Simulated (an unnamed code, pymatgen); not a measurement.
# What does Mg3As look like in a diffractometer?

```cif
data_sample
_cell_length_a 5.86726
_cell_length_b 5.86726
_cell_length_c 6.19133
_cell_angle_alpha 90.0000
_cell_angle_beta 90.0000
_cell_angle_gamma 120.0000
_space_group_name_H-M_alt 'P6_3/mcm'
_space_group_IT_number 193
loop_
_space_group_symop_operation_xyz
  'x,y,z'
  '-x,-y,-z'
  'x-y,x,z+1/2'
  '-x+y,-x,-z+1/2'
  '-y,x-y,z'
  'y,-x+y,-z'
  '-x,-y,z+1/2'
  'x,y,-z+1/2'
  '-x+y,-x,z'
  'x-y,x,-z'
  'y,-x+y,z+1/2'
  '-y,x-y,-z+1/2'
  '-y,-x,-z'
  'y,x,z'
  '-x,-x+y,-z+1/2'
  'x,x-y,z+1/2'
  '-x+y,y,-z'
  'x-y,-y,z'
  'y,x,-z+1/2'
  '-y,-x,z+1/2'
  'x,x-y,-z'
  '-x,-x+y,z'
  'x-y,-y,-z+1/2'
  '-x+y,y,z+1/2'
loop_
_atom_site_label
_atom_site_type_symbol
_atom_site_fract_x
_atom_site_fract_y
_atom_site_fract_z
_atom_site_occupancy
  As1 As 0.000000 0.000000 0.000000 1
  Mg1 Mg 0.37687 0.000000 0.250000 1
```

A made-up structure: cell and coordinates come from a r2SCAN relaxation of a made-up starting structure.

Q: Which lines appear with Cu Kα (mean) X-rays, λ = 1.54184 Å between 5° and 75°, and how strong are they (lines of intensity 0.1 or more; isotropic B of 0.61 Å² (As) and 0.97 Å² (Mg))?

```tsv
2θ (°)	d (Å)	I	hkl
17.453	5.0812	100.0	100
30.471	2.9336	9.7	110
33.811	2.6511	31.6	111
33.909	2.6437	65.7	102
35.329	2.5406	40.5	200
42.451	2.1294	55.5	112
46.226	1.9639	8.8	202
47.333	1.9205	18.6	210
49.705	1.8343	3.5	211
54.151	1.6937	18.6	300
54.352	1.6879	7.0	113
56.379	1.6320	21.5	212
59.744	1.5478	5.5	004
62.508	1.4859	0.5	302
62.753	1.4807	5.6	104
63.414	1.4668	1.8	220
65.384	1.4273	2.4	221
66.328	1.4093	2.9	310
66.506	1.4059	1.3	213
68.254	1.3741	2.3	311
68.546	1.3690	1.8	114
71.125	1.3255	8.3	222
71.354	1.3218	8.6	204
73.891	1.2826	15.2	312
74.729	1.2703	1.0	400
```

The strongest lines are 100 at 17.45°, 102 at 33.91° and 112 at 42.45°. These are simulated lines (pymatgen; kinematic powder X-ray diffraction, neutral independent atoms without anomalous dispersion, Lorentz-polarisation factor of an unpolarised beam without monochromator).

Intensity goes as |F|² × multiplicity × Lorentz-polarisation factor, with F = Σ f exp(−B s²) × Σ exp 2πi(hx + ky + lz) over the elements, s = sin θ/λ (f in electrons):

| hkl | s (Å⁻¹) | As: f·T × phase sum | Mg: f·T × phase sum | abs F | m | LP | I |
| --- | --- | --- | --- | --- | --- | --- | --- |
| 100 | 0.098 | 30.36 × (2.00) | 10.41 × (-0.86) | 51.7 | 6 | 84.0 | 100.0 |
| 211 | 0.273 | 22.56 × (0.00) | 7.23 × (2.06) | 14.9 | 24 | 8.8 | 3.5 |
| 200 | 0.197 | 25.76 × (2.00) | 8.46 × (2.09) | 69.2 | 6 | 19.0 | 40.5 |

For 100, |F| is 42 % of what all atoms in phase would give; for 211 it is 17 %.

Run times and hardware (Mg3As), all on 4 threads of Intel Xeon Platinum 8488C (Sapphire Rapids), shared host:

| program | run | level | atoms | k-mesh | cutoff | wall time |
| --- | --- | --- | --- | --- | --- | --- |
| pymatgen | X-ray powder pattern | – | – | – | – | 1.2 s |
| unnamed code | cell relaxation | r2SCAN | 8 | 5×5×5 | 500 eV | 62 s |

[Logs are printed without paths, hosts, clocks, repeated set-up lines and the standing remarks that a program may print on its own settings, such as how far it seeks lower states.]

[A formula made up here can match a known compound.]
